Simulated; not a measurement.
# Squeezing and shearing H6C3NClO (P2_1/c) (192 atoms)

How stiff is H6C3NClO (P2_1/c) (192 atoms), and how do its levels respond to strain?

Calculated with an electronic-structure code; Kohn-Sham DFT, r2SCAN+D4, PAW (set soft_2), plane waves.

### 1. The starting structure

The cell holds 192 atoms: 96 H, 48 C, 16 N, 16 Cl and 16 O. Cell: a = 13.760 Å, b = 16.402 Å, c = 9.298 Å, α = 90.0°, β = 105.6°, γ = 90.0°. It derives from H6C3NClO (P2_1/c), repeated 2×2×1. H6C3NClO, space group P2_1/c, structure from the Crystallography Open Database, 2 x 2 x 1 conventional cells; every coordinate displaced by a Gaussian of 0.03 Å; bonds to H set to neutron lengths (C-H 1.089, N-H 1.015, O-H 0.983, B-H 1.19 Å) where the listed ones are shorter.

Limits known from the start: The Brillouin zone is sampled at Γ only.

### 2. Single point at the start

The forces at the start show how far the geometry lies from a minimum of this functional.

Contents of input.yaml:

```yaml
crystal:
  lattice:
    - [13.76, 0.0, 0.0]
    - [0.0, 16.402, 0.0]
    - [-2.49885, 0.0, 8.95592]
  atoms:
    - { symbol: H, position: [0.29569, 0.13069, 0.33652] }
    - { symbol: H, position: [0.20255, 0.37902, 0.15958] }
    - { symbol: H, position: [0.20319, 0.3718, 0.66577] }
    - { symbol: H, position: [0.29953, 0.11982, 0.83627] }
    - { symbol: H, position: [0.24319, 0.04313, 0.38131] }
    - { symbol: H, position: [0.25861, 0.2942, 0.1205] }
    - { symbol: H, position: [0.2599, 0.45867, 0.61476] }
    - { symbol: H, position: [0.23761, 0.20902, 0.88227] }
    - { symbol: H, position: [0.02471, 0.2389, 0.72029] }
    - { symbol: H, position: [0.47196, 0.4896, 0.77154] }
    - { symbol: H, position: [0.4734, 0.26378, 0.28206] }
    - { symbol: H, position: [0.02321, 0.0112, 0.22238] }
    - { symbol: H, position: [0.48242, 0.14964, 0.79432] }
    - { symbol: H, position: [0.02122, 0.40094, 0.70997] }
    - { symbol: H, position: [0.01843, 0.34963, 0.20898] }
    - { symbol: H, position: [0.48106, 0.0983, 0.28848] }
    - { symbol: H, position: [0.38598, 0.21936, 0.48172] }
    - { symbol: H, position: [0.11562, 0.46782, 0.0229] }
    - { symbol: H, position: [0.12247, 0.28042, 0.51502] }
    - { symbol: H, position: [0.38434, 0.0307, 0.97712] }
    - { symbol: H, position: [0.34092, 0.23163, 0.63415] }
    - { symbol: H, position: [0.16219, 0.47994, 0.86434] }
    - { symbol: H, position: [0.15826, 0.26977, 0.3628] }
    - { symbol: H, position: [0.34405, 0.01908, 0.14169] }
    - { symbol: C, position: [0.32504, 0.11097, 0.55857] }
    - { symbol: C, position: [0.17543, 0.35929, 0.93771] }
    - { symbol: C, position: [0.17601, 0.38877, 0.44448] }
    - { symbol: C, position: [0.32768, 0.1441, 0.05813] }
    - { symbol: C, position: [0.38294, 0.19042, 0.58738] }
    - { symbol: C, position: [0.11374, 0.43948, 0.91256] }
    - { symbol: C, position: [0.11354, 0.31017, 0.41803] }
    - { symbol: C, position: [0.3809, 0.06093, 0.08398] }
    [... 154 atom lines left out ...]
    - { symbol: Cl, position: [0.93443, 0.8815, 0.38889] }
    - { symbol: Cl, position: [0.56413, 0.6342, 0.11049] }
    - { symbol: O, position: [0.81969, 0.56739, 0.6535] }
    - { symbol: O, position: [0.677, 0.81446, 0.84023] }
    - { symbol: O, position: [0.67728, 0.93362, 0.3364] }
    - { symbol: O, position: [0.82415, 0.68308, 0.15765] }
kpoints:
  mp_grid: { grid: [1, 1, 1] }
hamiltonian:
  xc: r2scan
  dispersion: d4
scf:
  occupations: { method: gaussian, width: 0.05 }
output:
  forces: true
```

Run with:

```
$ dft run input.yaml --threads 4 --pin off --max-ram 8192MiB --backend cpu --events-out ev --progress --plain --runs-dir out
```

Numbers of over 12 decimals in the logs are rounded to 6 here.

The program printed:

```text
[...]
Pseudopotentials: kind: paw
Pseudopotential: H, paw, valence charge 1, recommended cutoff 500 eV (meta_gga), H.paw
Pseudopotential: C, paw, valence charge 4, recommended cutoff 500 eV (meta_gga), C.paw
Pseudopotential: N, paw, valence charge 5, recommended cutoff 500 eV (meta_gga), N.paw
Pseudopotential: Cl, paw, valence charge 7, recommended cutoff 500 eV (meta_gga), Cl.paw
Pseudopotential: O, paw, valence charge 6, recommended cutoff 500 eV (meta_gga), O.paw
[...]
Crystal: 192 atoms, lattice volume = 2021.275 Å³
Basis set: ecut = 500 eV, 51207 PW (Γ), exchange–correlation on 432×480×288 points (64 copies of the dense FFT grid, shifted against one another)
Bands: 480, of which v1, the nominal top of the filled ones, is band 288 counted from 1 (287 counted from 0)
Symmetry: 1 space group operations
Space group: P1 (ITA 1), of the structure as read, at distance tolerance 1.3e-4 Å
k-points: 1
[...]
Initial density: superposition of atomic densities (neutral atoms: chi_scale 0, normalization atom), corrected by the library's trained network
Initial wavefunctions: pseudopotential atomic-orbital guess
[...]
SCF iter   1: F=—  HF=-46236.153952 eV  |F-HF|=—  |Δ(HF+E_count)|=         —  Δρ=8.36e-3  dr2=1.45e0  dr2_τ=1.59e1  ethr=1.77e-3  ⟨swp⟩=6.0  Hψ=2260  notcnv=0  defer=91
preconditioner: auto → Resta (q_TF=auto, 2.213 Å⁻¹)  ε∞=2.5  [insulator: Δε(μ)=5.265 eV  Ē_g=15.926 eV  σ=0.050 eV  W_gap=1.00  n_scr=366 (ndim 8)  ℏωp=19.3 eV  f_vac=0.142  D(μ)=0.00/eV (n_scr^D=0)  ε∞_Penn≈2.5]
SCF iter   2: F=—  HF=-46233.923028 eV  |F-HF|=—  |Δ(HF+E_count)|=    2.23e0  Δρ=3.93e-3  dr2=1.32e-1  dr2_τ=4.47e-2  ethr=2.52e-4  ⟨swp⟩=2.0  Hψ=844  notcnv=0  defer=188
SCF iter   3: F=—  HF=-46233.879106 eV  |F-HF|=—  |Δ(HF+E_count)|=   4.39e-2  Δρ=1.56e-3  dr2=2.88e-2  dr2_τ=3.25e-3  ethr=2.29e-5  ⟨swp⟩=2.0  Hψ=584  notcnv=0  defer=41
automatic band count: iteration 3 solves 333 bands in place of 480: the levels show a gap, and the empty bands left out lie too high to hold charge; the band table lists the bands solved (type scf.n_extra_bands for more)
SCF iter   4: F=—  HF=-46233.881732 eV  |F-HF|=—  |Δ(HF+E_count)|=   2.63e-3  Δρ=5.33e-4  dr2=4.02e-3  dr2_τ=6.02e-4  ethr=5.01e-6  ⟨swp⟩=2.0  Hψ=577  notcnv=0  defer=41
SCF iter   5: F=—  HF=-46233.882066 eV  |F-HF|=—  |Δ(HF+E_count)|=   3.33e-4  Δρ=1.56e-4  dr2=4.76e-4  dr2_τ=8.36e-5  ethr=6.98e-7  ⟨swp⟩=2.0  Hψ=577  notcnv=0  defer=41
[...]
SCF iter   9: F=—  HF=-46233.882361 eV  |F-HF|=—  |Δ(HF+E_count)|=   5.34e-7  Δρ=2.58e-6  dr2=1.29e-7  dr2_τ=1.58e-8  ethr=3.19e-10  ⟨swp⟩=3.0  Hψ=568  notcnv=0  defer=41
SCF iter  10: F=-46233.882362 eV  HF=-46233.882362 eV  |F-HF|=9.34e-9  |Δ(HF+E_count)|=   1.35e-7  Δρ=1.46e-6  dr2=3.87e-8  dr2_τ=5.33e-9  ethr=1.74e-11  ⟨swp⟩=4.0  Hψ=1103  notcnv=0
SCF 1 converged in 10 iterations: F = -46233.882362 eV  dr2 = 3.87e-8
[...]
SCF converged after 10 iterations
Free energy (F): -46233.882362 eV
Harris-Foulkes:  -46233.882362 eV  (|F-HF|=9.34e-9)
Internal energy: -46233.882362 eV  (E = F + TS)
E sigma→0 (E₀):  -46233.882362 eV
Fermi energy:    2.352002 eV
--- Per-component energies (eV) ---
[...]
Σ components = -46233.882362   (vs F -46233.882362, Δ=0.00e0)
--- Forces (eV/Å), atoms counted from 1 ---
  atom   1  H      0.22755571     0.50791743    -0.74231310
  atom   2  H     -0.28256162     0.60970243     1.22122046
  atom   3  H      0.03202443    -0.00638088     0.11085374
  atom   4  H      0.07156473    -0.19854085    -0.62053035
[...]
atom 192  O     -1.23112731     2.11223669     2.34277175
  max |Σ_I F_I| component: 7.91e-5 eV/Å
```

Run time: 84 s. Hardware: 4 threads of Arm Neoverse V1, shared host; peak memory 5.9 GiB; 5.5 min of CPU time.

The r.m.s. force at the start is 1.6 eV/Å.

### 3. Cell and atoms relaxed

Cell and atoms are freed together, to release stress as well as forces.

Contents of input.yaml:

```yaml
crystal:
  lattice:
    - [13.76, 0.0, 0.0]
    - [0.0, 16.402, 0.0]
    - [-2.49885, 0.0, 8.95592]
  atoms:
    [... the 192 atom lines of step 2 ...]
kpoints:
  mp_grid: { grid: [1, 1, 1] }
hamiltonian:
  xc: r2scan
  dispersion: d4
scf:
  occupations: { method: gaussian, width: 0.05 }
output:
  forces: true
relax:
  f_tol: 0.05
  max_steps: 150
  cell: {}
```

The program printed:

```text
[...]
Crystal: 192 atoms, lattice volume = 2021.275 Å³
Basis set: ecut = 500 eV, 51207 PW (Γ), exchange–correlation on 432×480×288 points (64 copies of the dense FFT grid, shifted against one another)
Bands: 480, of which v1, the nominal top of the filled ones, is band 288 counted from 1 (287 counted from 0)
Symmetry: 1 space group operations
[...]
k-points: 1
[...]
SCF iter   1: F=—  HF=-46236.153951 eV  |F-HF|=—  |Δ(HF+E_count)|=         —  Δρ=8.36e-3  dr2=1.45e0  dr2_τ=1.59e1  ethr=1.77e-3  ⟨swp⟩=6.0  Hψ=2260  notcnv=0  defer=91
[...]
SCF iter  10: F=-46233.882362 eV  HF=-46233.882362 eV  |F-HF|=9.32e-9  |Δ(HF+E_count)|=   1.35e-7  Δρ=1.46e-6  dr2=3.87e-8  dr2_τ=5.33e-9  ethr=1.74e-11  ⟨swp⟩=4.0  Hψ=1103  notcnv=0
SCF 1 converged in 10 iterations: F = -46233.882362 eV  dr2 = 3.87e-8
[...]
relax step   1: F+E_penalty+E_count = -46233.88236158 eV  Δ(F+E_penalty+E_count) = +0.000e0 eV  max|allowed force component| = 8.987e0 eV/Å  Δτ_max = 0.0000 Å  P = +1.659 GPa  Ω = 2021.275 Å³  (10 SCF iters, dr2 threshold 1.00e-7 eV, accepted)
[...]
relax step   2: F+E_penalty+E_count = -46240.85876281 eV  Δ(F+E_penalty+E_count) = -6.976e0 eV  max|allowed force component| = 3.226e0 eV/Å  Δτ_max = 0.1944 Å  P = -0.124 GPa  Ω = 1967.402 Å³  energy of the carried Pulay correction = +2.137e-2 eV  (7 SCF iters, dr2 threshold 1.92e-5 eV, accepted)
[...]
relax step   3: F+E_penalty+E_count = -46242.14665517 eV  Δ(F+E_penalty+E_count) = -1.288e0 eV  max|allowed force component| = 1.618e0 eV/Å  Δτ_max = 0.2000 Å  P = -0.002 GPa  Ω = 1928.704 Å³  energy of the carried Pulay correction = +3.708e-2 eV  (7 SCF iters, dr2 threshold 1.92e-5 eV, accepted)
[...]
relax step   4: F+E_penalty+E_count = -46242.59030352 eV  Δ(F+E_penalty+E_count) = -4.436e-1 eV  max|allowed force component| = 3.834e-1 eV/Å  Δτ_max = 0.1911 Å  P = -0.113 GPa  Ω = 1931.375 Å³  energy of the carried Pulay correction = +3.599e-2 eV  (7 SCF iters, dr2 threshold 1.92e-5 eV, accepted)
[...]
relax step   5: F+E_penalty+E_count = -46242.67035956 eV  Δ(F+E_penalty+E_count) = -8.006e-2 eV  max|allowed force component| = 9.387e-2 eV/Å  Δτ_max = 0.1714 Å  P = +0.019 GPa  Ω = 1891.590 Å³  energy of the carried Pulay correction = +5.244e-2 eV  (8 SCF iters, dr2 threshold 9.19e-6 eV, accepted)
[...]
relax step   6: F+E_penalty+E_count = -46242.69833092 eV  Δ(F+E_penalty+E_count) = -2.797e-2 eV  max|allowed force component| = 3.045e-2 eV/Å  Δτ_max = 0.0466 Å  P = -0.026 GPa  Ω = 1912.054 Å³  energy of the carried Pulay correction = +4.394e-2 eV  (8 SCF iters, dr2 threshold 5.51e-7 eV, accepted)
[...]
relax step   7: F+E_penalty+E_count = -46242.65994619 eV  Δ(F+E_penalty+E_count) = +3.838e-2 eV  max|allowed force component| = 3.048e-2 eV/Å  Δτ_max = 0.0000 Å  P = -0.027 GPa  Ω = 1912.054 Å³  stress off target by 4.88e-2 GPa  SCF on the basis re-selected at this cell (its energy is not comparable with the rows above)  (6 SCF iters)
basis re-selected at this cell: Δ(F+E_penalty+E_count) = +3.838e-2 eV, ΔP = -0.001 GPa vs the last step (what re-selecting the basis moved, of the pressure what is left beyond the Pulay correction that the steps carried, after the strain that the cell walked since its last selection, [...]
SCF converged after 6 iterations
Free energy (F): -46242.659946 eV
[...]
Internal energy: -46242.659946 eV  (E = F + TS)
E sigma→0 (E₀):  -46242.659946 eV
Fermi energy:    2.638371 eV
[...]
--- Forces (eV/Å), atoms counted from 1 ---
  atom   1  H     -0.00191123     0.00200708    -0.00075829
  atom   2  H      0.00104266     0.00109282    -0.00329762
  atom   3  H      0.00782882    -0.00434917    -0.00269971
  atom   4  H     -0.01237940    -0.00950955     0.00183896
  atom   5  H     -0.00343733     0.00245708    -0.00663148
  atom   6  H      0.00256382     0.00744023     0.00408057
  atom   7  H     -0.00238339     0.00072875     0.00559533
  atom   8  H      0.00672671     0.00070761    -0.00745059
  atom   9  H      0.00346552     0.00753186    -0.00144055
  atom  10  H     -0.00255906     0.00873045    -0.00346483
  atom  11  H     -0.00121163    -0.00573612    -0.00236116
  atom  12  H      0.00385407    -0.00595440    -0.00079501
  atom  13  H      0.00410318    -0.00641290    -0.00295707
  atom  14  H     -0.00708333    -0.01141111     0.00178641
[...]
atom 191  O      0.01240240    -0.01388288     0.01997137
  atom 192  O     -0.01641402    -0.01143526    -0.01508954
  max |Σ_I F_I| component: 1.38e-4 eV/Å
--- Stress (GPa, compression-positive) ---
       -0.023922       0.006820       0.017681
        0.006820      -0.044229       0.012598
        0.017679       0.012598      -0.013580
  P = ⅓ Tr σ = -0.0272 GPa (-0.272 kbar)
--- Relaxed structure (6 steps of the walk, 6 accepted, 1 SCFs on fresh bases) ---
  F+E_penalty+E_count = -46242.65994619 eV   max|allowed force component| = 3.048e-2 eV/Å   (the final SCF, on the basis selected at the relaxed cell)
  cell:  # Å, volume = 1912.0537 Å³
    - [13.368616, -0.00333903, 0.272818]
    - [-0.00398014, 16.156276, -0.00533707]
    - [-2.250206, -0.0023078, 8.806712]
  atoms:
    - { symbol: H, position: [0.291267, 0.132414, 0.329296] }
    - { symbol: H, position: [0.208011, 0.381958, 0.169863] }
    - { symbol: H, position: [0.208288, 0.367989, 0.669837] }
    - { symbol: H, position: [0.291986, 0.118317, 0.829345] }
[...]
- { symbol: O, position: [0.822486, 0.688228, 0.162427] }
```

Wall time 8.4 min (4 threads); peak memory 5.9 GiB.

The relaxation converged after 6 steps, with a largest force component of 0.030 eV/Å.

### 4. Single point at the relaxed geometry

The electronic structure is read at the final geometry, in a run of its own.

Contents of input.yaml:

```yaml
crystal:
  lattice:
    - [13.36862, -0.00334, 0.27282]
    - [-0.00398, 16.15628, -0.00534]
    - [-2.25021, -0.00231, 8.80671]
  atoms:
    - { symbol: H, position: [0.29127, 0.13241, 0.3293] }
    - { symbol: H, position: [0.20801, 0.38196, 0.16986] }
    - { symbol: H, position: [0.20829, 0.36799, 0.66984] }
    - { symbol: H, position: [0.29199, 0.11832, 0.82934] }
    - { symbol: H, position: [0.24156, 0.04012, 0.38656] }
    - { symbol: H, position: [0.25758, 0.28959, 0.11264] }
    [... 180 atom lines left out ...]
    - { symbol: Cl, position: [0.92898, 0.88236, 0.38311] }
    - { symbol: Cl, position: [0.57022, 0.63214, 0.1146] }
    - { symbol: O, position: [0.82301, 0.56257, 0.66209] }
    - { symbol: O, position: [0.67675, 0.81191, 0.8361] }
    - { symbol: O, position: [0.6766, 0.93749, 0.33627] }
    - { symbol: O, position: [0.82249, 0.68823, 0.16243] }
kpoints:
  mp_grid: { grid: [1, 1, 1] }
hamiltonian:
  xc: r2scan
  dispersion: d4
scf:
  occupations: { method: gaussian, width: 0.05 }
output:
  forces: true
  stress: true
  populations: true
  dos:
    method: { smearing: { sigma: 0.15 } }
    de: 0.1
    projected: { site_lists: { C: [C], Cl: [Cl], H: [H], "N": ["N"], O: [O] } }
  eigenvalues: true
  write_density: true
  write_potential: true
  volumetric_format: npy
```

The program printed:

```text
[...]
Crystal: 192 atoms, lattice volume = 1912.054 Å³
Basis set: ecut = 500 eV, 48567 PW (Γ), exchange–correlation on 400×480×288 points (64 copies of the dense FFT grid, shifted against one another)
Bands: 480, of which v1, the nominal top of the filled ones, is band 288 counted from 1 (287 counted from 0)
Symmetry: 1 space group operations
[...]
k-points: 1
[...]
SCF iter   1: F=—  HF=-46244.899550 eV  |F-HF|=—  |Δ(HF+E_count)|=         —  Δρ=8.40e-3  dr2=1.36e0  dr2_τ=1.50e1  ethr=1.77e-3  ⟨swp⟩=6.0  Hψ=2257  notcnv=0  defer=85
[...]
SCF iter   9: F=-46242.659930 eV  HF=-46242.659930 eV  |F-HF|=1.75e-8  |Δ(HF+E_count)|=   1.30e-7  Δρ=1.74e-6  dr2=4.95e-8  dr2_τ=6.66e-9  ethr=1.74e-11  ⟨swp⟩=21.0  Hψ=4846  notcnv=0
SCF 1 converged in 9 iterations: F = -46242.659930 eV  dr2 = 4.95e-8
[...]
SCF converged after 9 iterations
Free energy (F): -46242.659930 eV
[...]
Internal energy: -46242.659930 eV  (E = F + TS)
E sigma→0 (E₀):  -46242.659930 eV
Fermi energy:    2.638401 eV
[...]
--- Forces (eV/Å), atoms counted from 1 ---
  atom   1  H     -0.00154255     0.00284410    -0.00243968
  atom   2  H      0.00175034    -0.00048489    -0.00423213
  atom   3  H      0.00802390    -0.00378530    -0.00324848
  atom   4  H     -0.01273486    -0.00890703     0.00248129
  atom   5  H     -0.00371393     0.00226100    -0.00663343
  atom   6  H      0.00247885     0.00738548     0.00392518
  atom   7  H     -0.00198172     0.00134977     0.00601428
  atom   8  H      0.00678455     0.00080850    -0.00797476
  atom   9  H      0.00395647     0.00812696    -0.00068674
  atom  10  H     -0.00315102     0.01007577    -0.00381668
  atom  11  H     -0.00201028    -0.00741504    -0.00252342
  atom  12  H      0.00553542    -0.00951984    -0.00031178
  atom  13  H      0.00378708    -0.00680379    -0.00243157
  atom  14  H     -0.00743207    -0.01131867     0.00293803
[...]
atom 191  O      0.01399330    -0.01111579     0.01722704
  atom 192  O     -0.01741420    -0.00983310    -0.01438736
  max |Σ_I F_I| component: 2.83e-4 eV/Å
--- Stress (GPa, compression-positive) ---
       -0.023648       0.006533       0.017538
        0.006533      -0.043441       0.012326
        0.017536       0.012326      -0.012889
  P = ⅓ Tr σ = -0.0267 GPa (-0.267 kbar)
--- Band table (eV) ---
[...]
--- Löwdin populations: 192 sites ---
  site symbol       q [e]
     0      H      0.6760
     1      H      0.6761
     2      H      0.6761
[...]
191      O      6.5080
  spilling = 0.011476 (of n_electrons = 576.000000)
```

Wall time 1.9 min (4 threads); peak memory 5.6 GiB; 7.5 min of CPU time.

The run gave:

- free energy: -46242.6599 eV
- free energy per atom: -240.8472 eV/atom
- SCF cycles: 9
- pressure: -0.02666 GPa
- r.m.s. force component: 0.0089 eV/Å
- longest force: 0.03949 eV/Å
- Fermi energy: 2.638 eV
- gap (highest filled to lowest empty level): 5.32 eV
- spilling of the projection: 0.01148

(Continued in part 2 of 3.)

[Logs are printed without paths, hosts, clocks, repeated set-up lines and the standing remarks that a program may print on its own settings, such as how far it seeks lower states.]

[Hosts, paths, dates, database ids (printed as entryN), source tags and the programs' standing remarks are cut or masked in the printed files.]
